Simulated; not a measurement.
## Pd(111) / 1 layer Ru(0001) / Pd(111): resistance against film thickness

How does the resistance across the layers grow with the film in Pd(111) / 1 layer Ru(0001) / Pd(111)?

Calculated with an electronic-structure code; plane-wave DFT, PBEsol, PAW files; ballistic transport by layer matching (Landauer), zero bias; PAW set soft_1.

This is a report of a sequence of runs, with most program output left out.

### Step 1. Starting point

The cell holds 9 atoms: 8 Pd and 1 Ru. Cell: a = 2.751 Å, b = 2.751 Å, c = 20.038 Å, α = 90.0°, β = 90.0°, γ = 120.0°. It derives from Pd and Ru. Regions: lead, 8 atoms (8 Pd); films, 1 atom (1 Ru). The structure is stacked along c, and the current runs across the ab planes.

Coordinates:

```cif
data_structure
_symmetry_space_group_name_H-M 'P 1'
_symmetry_Int_Tables_number 1
_cell_length_a 2.7505
_cell_length_b 2.7505
_cell_length_c 20.0381
_cell_angle_alpha 90.000
_cell_angle_beta 90.000
_cell_angle_gamma 120.000
_cell_volume 131.28
loop_
_atom_site_label
_atom_site_type_symbol
_atom_site_fract_x
_atom_site_fract_y
_atom_site_fract_z
_atom_site_occupancy
Pd1 Pd 0.00000 0.00000 0.05604 1
Pd2 Pd 0.33333 0.66667 0.16811 1
Pd3 Pd 0.66667 0.33333 0.28019 1
Pd4 Pd 0.00000 0.00000 0.39226 1
Ru5 Ru 0.33333 0.66667 0.50000 1
Pd6 Pd 0.66667 0.33333 0.60774 1
Pd7 Pd 0.00000 0.00000 0.71981 1
Pd8 Pd 0.33333 0.66667 0.83189 1
Pd9 Pd 0.66667 0.33333 0.94396 1
```

### Step 2. With 1 layer

The film is laid into the lead at the lead's in-plane lattice, and the cell closes on the lead's own image. The mesh across the current, 30×30, is finer than the density's, because channels open and close sharply across the zone. Energies from -1 to 1 eV in steps of 0.036 eV cover the slope of the Fermi function at 300 K, so the program can form a conductance.

input.yaml

```yaml
crystal:
  lattice:
    - [2.7505039575, 0.0, 0.0]
    - [-1.3752519787, 2.3820063004, 0.0]
    - [0.0, 0.0, 20.0381384239]
  atoms:
    - { symbol: Pd, position: [0.0, 0.0, 0.0560375677] }
    - { symbol: Pd, position: [0.3333333333, 0.6666666667, 0.1681127031] }
    - { symbol: Pd, position: [0.6666666667, 0.3333333333, 0.2801878385] }
    - { symbol: Pd, position: [0.0, 0.0, 0.3922629739] }
    - { symbol: Ru, position: [0.3333333333, 0.6666666667, 0.5] }
    - { symbol: Pd, position: [0.6666666667, 0.3333333333, 0.6077370261] }
    - { symbol: Pd, position: [0.0, 0.0, 0.7198121615] }
    - { symbol: Pd, position: [0.3333333333, 0.6666666667, 0.8318872969] }
    - { symbol: Pd, position: [0.6666666667, 0.3333333333, 0.9439624323] }
kpoints:
  mp_grid: { grid: [16, 16, 2] }
hamiltonian:
  xc: pbesol
  pseudopotentials: { kind: paw, paw: { folder: soft_1 }, xc_functional: pbe }
scf:
  occupations: { method: fermi_dirac, width: 0.1 }
output:
  transmission: { leads: [[0, 1]], kmesh: [30, 30], e_range: [-1.0, 1.0], de: 0.036 }
  write_potential: true
  write_density: true
  volumetric_format: npy
  elf: true
```

The run is started by

```console
$ dft run input.yaml --threads 4 --pin off --max-ram 8192MiB --backend cpu --events-out ev --progress --plain --runs-dir out
```

It took 97 s on 4 threads of AMD EPYC 9B14 (Zen 4), shared host; peak memory 0.9 GiB.

This step gave:

```yaml
free_energy: -61070.1027 eV
energy_at_zero_smearing: -61069.8644 eV
fermi_energy: 20.01 eV
cell_area: 6.552 Å²
step_of_the_lead_s_potential: 4.9 meV
ballistic_conductance_of_the_lead: 1.63e15 S/m²
estimated_errors_of_the_lead_s_conductance: 0, 3, 8.5 % (band edges, k-mesh, distance from neutral)
lead_conductance_per_cell: 1.380 G₀
conductance_of_the_junction: 8.29e14 S/m²
junction_conductance_per_cell: 0.7012 G₀
estimated_errors_of_the_junction_s_conductance: 0, 0.3, 4.1, 8.6, 7.6 % (energy step, band edges, k-mesh, leads' steps, distance from neutral)
area_resistance_that_the_stack_adds_contact_term_taken_off_spin_by_spin: 0.5931 fΩ m²
```

Per spin. Table of transmission, zone mean by energy, zero at the Fermi level:

```csv
energy (eV),"transmission, zone mean"
-1.000,1.02
-0.928,0.987
-0.856,0.985
-0.784,0.984
-0.712,0.955
-0.676,0.964
-0.604,0.991
-0.532,1.00
-0.460,0.991
-0.388,1.01
-0.316,1.00
-0.244,0.952
-0.172,0.974
-0.100,0.891
-0.028,0.731
0.008,0.684
0.080,0.574
0.152,0.507
0.224,0.463
0.296,0.358
0.368,0.381
0.440,0.401
0.512,0.469
0.584,0.502
0.656,0.513
0.692,0.513
0.764,0.536
0.836,0.543
0.908,0.557
0.980,0.556
```

Per spin. The open channels, zone mean, lead by energy, zero at the Fermi level:

energy (eV), open channels, zone mean, lead and a bar from the least value:
```
   -1.000       1.76 #########################
   -0.928       1.75 #########################
   -0.856       1.77 #########################
   -0.784       1.78 #########################
   -0.712       1.70 ########################
   -0.676       1.73 ########################
   -0.604       1.80 ##########################
   -0.532       1.80 ##########################
   -0.460       1.91 ############################
   -0.388       1.87 ###########################
   -0.316       1.91 ############################
   -0.244       1.90 ############################
   -0.172       2.02 ##############################
   -0.100       1.76 #########################
   -0.028       1.43 ##################
    0.008       1.32 ################
    0.080       1.08 ###########
    0.152       0.94 #########
    0.224       0.75 #####
    0.296       0.51 
    0.368       0.52 
    0.440       0.52 
    0.512       0.55 #
    0.584       0.57 #
    0.656       0.55 #
    0.692       0.59 ##
    0.764       0.59 ##
    0.836       0.59 ##
    0.908       0.60 ##
    0.980       0.63 ##
```

Transmission over k1 and k2. At 0.0080 eV from the Fermi level.

Ten even steps from '0' (0.00) to '9' (1.34), each cell a mean:
```
256135377735314525775445543776
533441111111113722776126651377
631674666335665752465111110125
852167776534677753256746200645
972177787644567877413975630664
992166677765567776661389541235
972145376665456666544226762335
652165265555444555542551266776
632176465444422344456566223567
231367776554311123456777734044
355767787665311512456678777564
235054777765431111345667775504
565431476565443322344556577122
677765226535555543455556257125
854436641343666654456666344125
952114796126667766556677566129
945505659822677877656678777128
955600464853156776533567776125
652300022256316757764477766424
676215652167621751111111115612
267734554357743621343555343065
334766888866741422666999876542
```
Columns: k1 (b1) from -0.5 to 0.467; rows upwards: k2 (b2) from -0.5 to 0.467.

Open channels over k1 and k2. At 0.0080 eV from the Fermi level.

Values, 12 rows by 16 columns, each cell a mean:
```
1.59 1.56 1.27 1.61 1.91 1.53 1.37 1.32 1.91 1.05 1.00 1.43 1.19 1.19 1.27 1.00
1.00 1.45 2.23 1.67 1.00 1.00 1.03 1.93 2.09 1.24 1.05 1.32 0.63 0.20 0.81 1.19
2.41 1.51 1.35 1.77 1.59 1.00 1.00 1.43 2.00 1.28 1.35 2.15 1.68 0.75 0.68 1.32
1.99 1.29 1.00 1.05 1.24 1.35 1.00 1.00 1.63 1.01 1.00 1.11 2.08 1.25 1.40 1.29
1.00 1.43 1.11 1.00 1.00 1.00 1.00 1.00 1.00 1.00 1.00 1.00 1.12 1.41 1.00 1.00
1.80 1.59 2.12 1.80 1.51 1.35 1.00 1.00 1.00 1.00 1.13 1.51 1.84 2.08 1.59 1.80
1.40 1.24 1.55 1.73 1.32 1.00 1.00 1.00 1.00 1.00 1.00 1.00 1.29 1.51 1.71 1.31
1.00 1.00 1.07 1.36 1.11 1.00 1.00 1.00 1.21 1.00 1.13 1.08 1.00 1.00 1.07 1.47
2.04 1.40 1.16 1.85 2.15 1.24 1.00 1.32 1.63 1.01 1.00 1.37 1.52 1.07 1.01 2.16
1.61 1.03 0.20 0.63 1.59 1.43 1.40 1.93 2.00 1.07 1.00 1.05 1.57 1.92 1.55 1.68
1.00 1.37 0.81 0.60 1.09 1.33 1.00 1.32 2.09 1.37 1.20 1.04 1.23 1.84 1.76 1.20
1.61 1.03 1.11 1.64 1.97 1.20 1.00 1.53 1.91 1.13 1.20 2.11 2.51 1.31 1.04 1.81
```
Columns: k1 (b1) from -0.5 to 0.467; rows upwards: k2 (b2) from -0.5 to 0.467.

ELF in the ca plane at fractional y = 0.667, with atoms of Pd and Ru within 0.2 Å of it. It is the smooth field of the valence electrons, not physical close to the nuclei.

Ten even steps from '0' (0.16) to '9' (0.60), each cell a mean:
```
45310011000145410135421222221245310135420001
45310011000145410135421222221245310135420001
33200134310123210023211135311123200123210134
11001455630011100001111389841111100001000365
01112531441111000001111698972111000001111441
01112531441111000001111698972111000001111441
11101554531001000001111489841111000001111354
33200244310023210023211145411123200123210134
```
Columns run along c (16.0 Å, from fractional 0.05 to 0.85 of the cell), rows up along a (2.8 Å). Atoms in or near the plane, at fractional coordinates: Pd at (0.17, 0.33), Ru at (0.50, 0.33), Pd at (0.83, 0.33).

Valence density in the ca plane at fractional y = 0.667, with atoms of Pd and Ru within 0.2 Å of it. It is the smooth field of the valence electrons, not physical close to the nuclei.

Ten steps, logarithmic in the rise over the least value, from '0' (0 e/Å³) to '9' (14 e/Å³), each cell a mean:
```
55421112111245421245431122211245421245421112
55421112111245421245431122211245421245421112
33211245421234321134321245421234311134321235
22112578741122110012212467742122110012111368
11113699852111000001112689862111000001112589
11113799852111000001112689862111000001112589
22112588741112100012212478752112100012111478
34211345421133311134321245421233311134321245
```
Columns run along c (16.0 Å, from fractional 0.05 to 0.85 of the cell), rows up along a (2.8 Å). Atoms in or near the plane, at fractional coordinates: Pd at (0.17, 0.33), Ru at (0.50, 0.33), Pd at (0.83, 0.33).

Electrostatic potential energy in the ca plane at fractional y = 0.667, with atoms of Pd and Ru within 0.2 Å of it. With pseudopotentials it is smooth inside the atoms' cores, unlike the true potential.

Ten even steps from '0' (-53 eV) to '9' (23 eV), each cell a mean:
```
66799999999976799976789999999876799976789999
66799999999976789976789999999876789976789999
87899977899987899987899876789987899987899987
99999633479999999999999721269999999999999853
99998410269999999999998400048999999999999620
99998410269999999999998400048999999999999620
99999632479999999999999620269999999999999742
88899876799988899987899865689988899987899976
```
Columns run along c (16.0 Å, from fractional 0.05 to 0.85 of the cell; values clipped at the 3rd and 97th percentile), rows up along a (2.8 Å). Atoms in or near the plane, at fractional coordinates: Pd at (0.17, 0.33), Ru at (0.50, 0.33), Pd at (0.83, 0.33).

The lead's potential steps by 4.9 meV from period to period, small in itself. The program estimates the junction's conductance to 4.1 % from the k-mesh, 7.6 % from the leads' distance from neutral and 8.6 % from their steps.

By hand: 1/G − 1/G_lead = 1/0.8293 − 1/1.632 = 0.593 fΩ m² with G in 10¹⁵ S/m².

### Step 3. With 3 layers, k-mesh 16×16×1, film layers 3

The stack now holds 3 film layers; the k-mesh follows the cell, and the energies span -0.27 to 0.27 eV.

System of this step: Pd(111) / 3 layers Ru(0001) / Pd(111). The cell holds 11 atoms: 8 Pd and 3 Ru. Cell: a = 2.751 Å, b = 2.751 Å, c = 24.182 Å, α = 90.0°, β = 90.0°, γ = 120.0°. It derives from Pd and Ru. Regions: lead, 8 atoms (8 Pd); films, 3 atoms (3 Ru). The structure is stacked along c, and the current runs across the ab planes.

input.yaml

```yaml
crystal:
  lattice:
    - [2.7505039575, 0.0, 0.0]
    - [-1.3752519787, 2.3820063004, 0.0]
    - [0.0, 0.0, 24.1819820383]
  atoms:
    - { symbol: Pd, position: [0.0, 0.0, 0.0464349257] }
    - { symbol: Pd, position: [0.3333333333, 0.6666666667, 0.139304777] }
    - { symbol: Pd, position: [0.6666666667, 0.3333333333, 0.2321746284] }
    - { symbol: Pd, position: [0.0, 0.0, 0.3250444797] }
    - { symbol: Ru, position: [0.3333333333, 0.6666666667, 0.4143196036] }
    - { symbol: Ru, position: [0.6666666667, 0.3333333333, 0.5] }
    - { symbol: Ru, position: [0.3333333333, 0.6666666667, 0.5856803964] }
    - { symbol: Pd, position: [0.6666666667, 0.3333333333, 0.6749555203] }
    - { symbol: Pd, position: [0.0, 0.0, 0.7678253716] }
    - { symbol: Pd, position: [0.3333333333, 0.6666666667, 0.860695223] }
    - { symbol: Pd, position: [0.6666666667, 0.3333333333, 0.9535650743] }
kpoints:
  mp_grid: { grid: [16, 16, 1] }
hamiltonian:
  xc: pbesol
  pseudopotentials: { kind: paw, paw: { folder: soft_1 }, xc_functional: pbe }
scf:
  occupations: { method: fermi_dirac, width: 0.1 }
output:
  transmission:
    leads: [[0, 1]]
    kmesh: [30, 30]
    e_range: [-0.27, 0.27]
    de: 0.036
  write_potential: true
  write_density: true
  volumetric_format: npy
```

The job ended after 60 s (4 threads; peak memory 0.94 GiB).

Numbers from this step:

```
free energy                                                                : -72703.3230 eV
energy at zero smearing                                                    : -72703.0595 eV
Fermi energy                                                               : 20.55 eV
step of the lead's potential                                               : 6.9 meV
ballistic conductance of the lead                                          : 1.62e15 S/m²
estimated errors of the lead's conductance                                 : 0, 3, 9.4 % (band edges, k-mesh, distance from neutral)
lead conductance per cell                                                  : 1.367 G₀
conductance of the junction                                                : 5.69e14 S/m²
junction conductance per cell                                              : 0.4807 G₀
estimated errors of the junction's conductance                             : 0.1, 4, 4.4, 10.7, 6.4 % (energy step, band edges, k-mesh, leads' steps, distance from neutral)
area resistance that the stack adds (contact term taken off, spin by spin) : 1.141 fΩ m²
```

Per spin. Transmission, zone mean against energy, zero at the Fermi level:

```csv
energy (eV),"transmission, zone mean"
-0.270,0.750
-0.234,0.766
-0.198,0.718
-0.162,0.674
-0.126,0.634
-0.090,0.559
-0.054,0.522
-0.018,0.524
0.018,0.440
0.054,0.428
0.090,0.394
0.126,0.361
0.162,0.334
0.198,0.329
0.234,0.301
0.270,0.309
```

The conductance of the junction is 5.7e14 S/m², 31 % under the 8.3e14 S/m² of the last finished run.

### Step 4. With 5 layers, k-mesh 16×16×1, film layers 5

The stack now holds 5 film layers; the k-mesh follows the cell, and the energies span -0.27 to 0.27 eV.

System of this step: Pd(111) / 5 layers Ru(0001) / Pd(111). The cell holds 13 atoms: 8 Pd and 5 Ru. Cell: a = 2.751 Å, b = 2.751 Å, c = 28.326 Å, α = 90.0°, β = 90.0°, γ = 120.0°. It derives from Pd and Ru. Regions: lead, 8 atoms (8 Pd); films, 5 atoms (5 Ru). The structure is stacked along c, and the current runs across the ab planes.

input.yaml, the sections that differ from step 3:

```yaml
crystal:
  lattice:
    - [2.7505039575, 0.0, 0.0]
    - [-1.3752519787, 2.3820063004, 0.0]
    - [0.0, 0.0, 28.3258256527]
  atoms:
    - { symbol: Pd, position: [0.0, 0.0, 0.0396418644] }
    - { symbol: Pd, position: [0.3333333333, 0.6666666667, 0.1189255931] }
    - { symbol: Pd, position: [0.6666666667, 0.3333333333, 0.1982093218] }
    - { symbol: Pd, position: [0.0, 0.0, 0.2774930506] }
    - { symbol: Ru, position: [0.3333333333, 0.6666666667, 0.3537079319] }
    - { symbol: Ru, position: [0.6666666667, 0.3333333333, 0.426853966] }
    - { symbol: Ru, position: [0.3333333333, 0.6666666667, 0.5] }
    - { symbol: Ru, position: [0.6666666667, 0.3333333333, 0.573146034] }
    - { symbol: Ru, position: [0.3333333333, 0.6666666667, 0.6462920681] }
    - { symbol: Pd, position: [0.6666666667, 0.3333333333, 0.7225069494] }
    - { symbol: Pd, position: [0.0, 0.0, 0.8017906782] }
    - { symbol: Pd, position: [0.3333333333, 0.6666666667, 0.8810744069] }
    - { symbol: Pd, position: [0.6666666667, 0.3333333333, 0.9603581356] }
# kpoints, hamiltonian, scf, output: as in step 3
```

Run time: 88 s. Hardware: 4 threads; peak memory 1.1 GiB.

Numbers from this step:

```yaml
free_energy: -84336.3311 eV
energy_at_zero_smearing: -84336.0340 eV
fermi_energy: 20.94 eV
step_of_the_lead_s_potential: 5.5 meV
ballistic_conductance_of_the_lead: 1.63e15 S/m²
estimated_errors_of_the_lead_s_conductance: 0, 3, 8.7 % (band edges, k-mesh, distance from neutral)
lead_conductance_per_cell: 1.377 G₀
conductance_of_the_junction: 5.64e14 S/m²
junction_conductance_per_cell: 0.4768 G₀
estimated_errors_of_the_junction_s_conductance: 0.2, 0.7, 5.2, 8, 4.1 % (energy step, band edges, k-mesh, leads' steps, distance from neutral)
area_resistance_that_the_stack_adds_contact_term_taken_off_spin_by_spin: 1.159 fΩ m²
```

Per spin. The transmission, zone mean by energy, zero at the Fermi level:

```csv
energy (eV),"transmission, zone mean"
-0.270,0.661
-0.234,0.677
-0.198,0.707
-0.162,0.666
-0.126,0.601
-0.090,0.531
-0.054,0.514
-0.018,0.495
0.018,0.464
0.054,0.433
0.090,0.457
0.126,0.451
0.162,0.429
0.198,0.396
0.234,0.369
0.270,0.325
```

The conductance of the junction is 5.6e14 S/m², 0.81 % under the 5.7e14 S/m² of the last finished run, within the error estimates, leads' steps apart, of 6.4 and 5.2 %.

### Step 5. With 7 layers, k-mesh 16×16×1, film layers 7

The stack now holds 7 film layers; the k-mesh follows the cell, and the energies span -0.27 to 0.27 eV.

System of this step: Pd(111) / 7 layers Ru(0001) / Pd(111). The cell holds 15 atoms: 8 Pd and 7 Ru. Its edges and angles: a = 2.751 Å, b = 2.751 Å, c = 32.470 Å, α = 90.0°, β = 90.0°, γ = 120.0°. It derives from Pd and Ru. Regions: lead, 8 atoms (8 Pd); films, 7 atoms (7 Ru). The structure is stacked along c, and the current runs across the ab planes.

input.yaml, the sections that differ from step 4:

```yaml
crystal:
  lattice:
    - [2.7505039575, 0.0, 0.0]
    - [-1.3752519787, 2.3820063004, 0.0]
    - [0.0, 0.0, 32.4696692671]
  atoms:
    - { symbol: Pd, position: [0.0, 0.0, 0.034582691] }
    - { symbol: Pd, position: [0.3333333333, 0.6666666667, 0.1037480729] }
    - { symbol: Pd, position: [0.6666666667, 0.3333333333, 0.1729134549] }
    - { symbol: Pd, position: [0.0, 0.0, 0.2420788369] }
    - { symbol: Ru, position: [0.3333333333, 0.6666666667, 0.3085670239] }
    - { symbol: Ru, position: [0.6666666667, 0.3333333333, 0.3723780159] }
    - { symbol: Ru, position: [0.3333333333, 0.6666666667, 0.436189008] }
    - { symbol: Ru, position: [0.6666666667, 0.3333333333, 0.5] }
    - { symbol: Ru, position: [0.3333333333, 0.6666666667, 0.563810992] }
    - { symbol: Ru, position: [0.6666666667, 0.3333333333, 0.6276219841] }
    - { symbol: Ru, position: [0.3333333333, 0.6666666667, 0.6914329761] }
    - { symbol: Pd, position: [0.6666666667, 0.3333333333, 0.7579211631] }
    - { symbol: Pd, position: [0.0, 0.0, 0.8270865451] }
    - { symbol: Pd, position: [0.3333333333, 0.6666666667, 0.8962519271] }
    - { symbol: Pd, position: [0.6666666667, 0.3333333333, 0.965417309] }
# kpoints, hamiltonian, scf, output: as in step 4
```

Run time: 94 s. Hardware: 4 threads; peak memory 1.4 GiB; 5.3 min of CPU time.

Numbers from this step:

```yaml
free_energy: -95969.3909 eV
energy_at_zero_smearing: -95969.0646 eV
fermi_energy: 21.23 eV
step_of_the_lead_s_potential: 4.9 meV
estimated_errors_of_the_lead_s_conductance: 0, 3, 8.8 % (band edges, k-mesh, distance from neutral)
lead_conductance_per_cell: 1.375 G₀
conductance_of_the_junction: 6.19e14 S/m²
junction_conductance_per_cell: 0.5233 G₀
estimated_errors_of_the_junction_s_conductance: 1, 6, 5.7, 10.7, 4.2 % (energy step, band edges, k-mesh, leads' steps, distance from neutral)
area_resistance_that_the_stack_adds_contact_term_taken_off_spin_by_spin: 1.001 fΩ m²
```

Per spin. Transmission, zone mean against energy, zero at the Fermi level:

```csv
energy (eV),"transmission, zone mean"
-0.270,0.614
-0.234,0.601
-0.198,0.644
-0.162,0.627
-0.126,0.609
-0.090,0.613
-0.054,0.571
-0.018,0.511
0.018,0.513
0.054,0.471
0.090,0.466
0.126,0.466
0.162,0.427
0.198,0.363
0.234,0.351
0.270,0.319
```

The conductance of the junction is 6.2e14 S/m², 9.7 % over the 5.6e14 S/m² of the last finished run, no more than the error estimates, leads' steps apart, of 5.2 and 6 % together. The estimate from the leads' steps, 11 %, is larger still.

(Part 1 of 2 ends here.)

[Logs are printed without paths, hosts, clocks, repeated set-up lines and the standing remarks that a program may print on its own settings, such as how far it seeks lower states.]

[Hosts, paths, dates, database ids (printed as entryN), source tags and the programs' standing remarks are cut or masked in the printed files.]
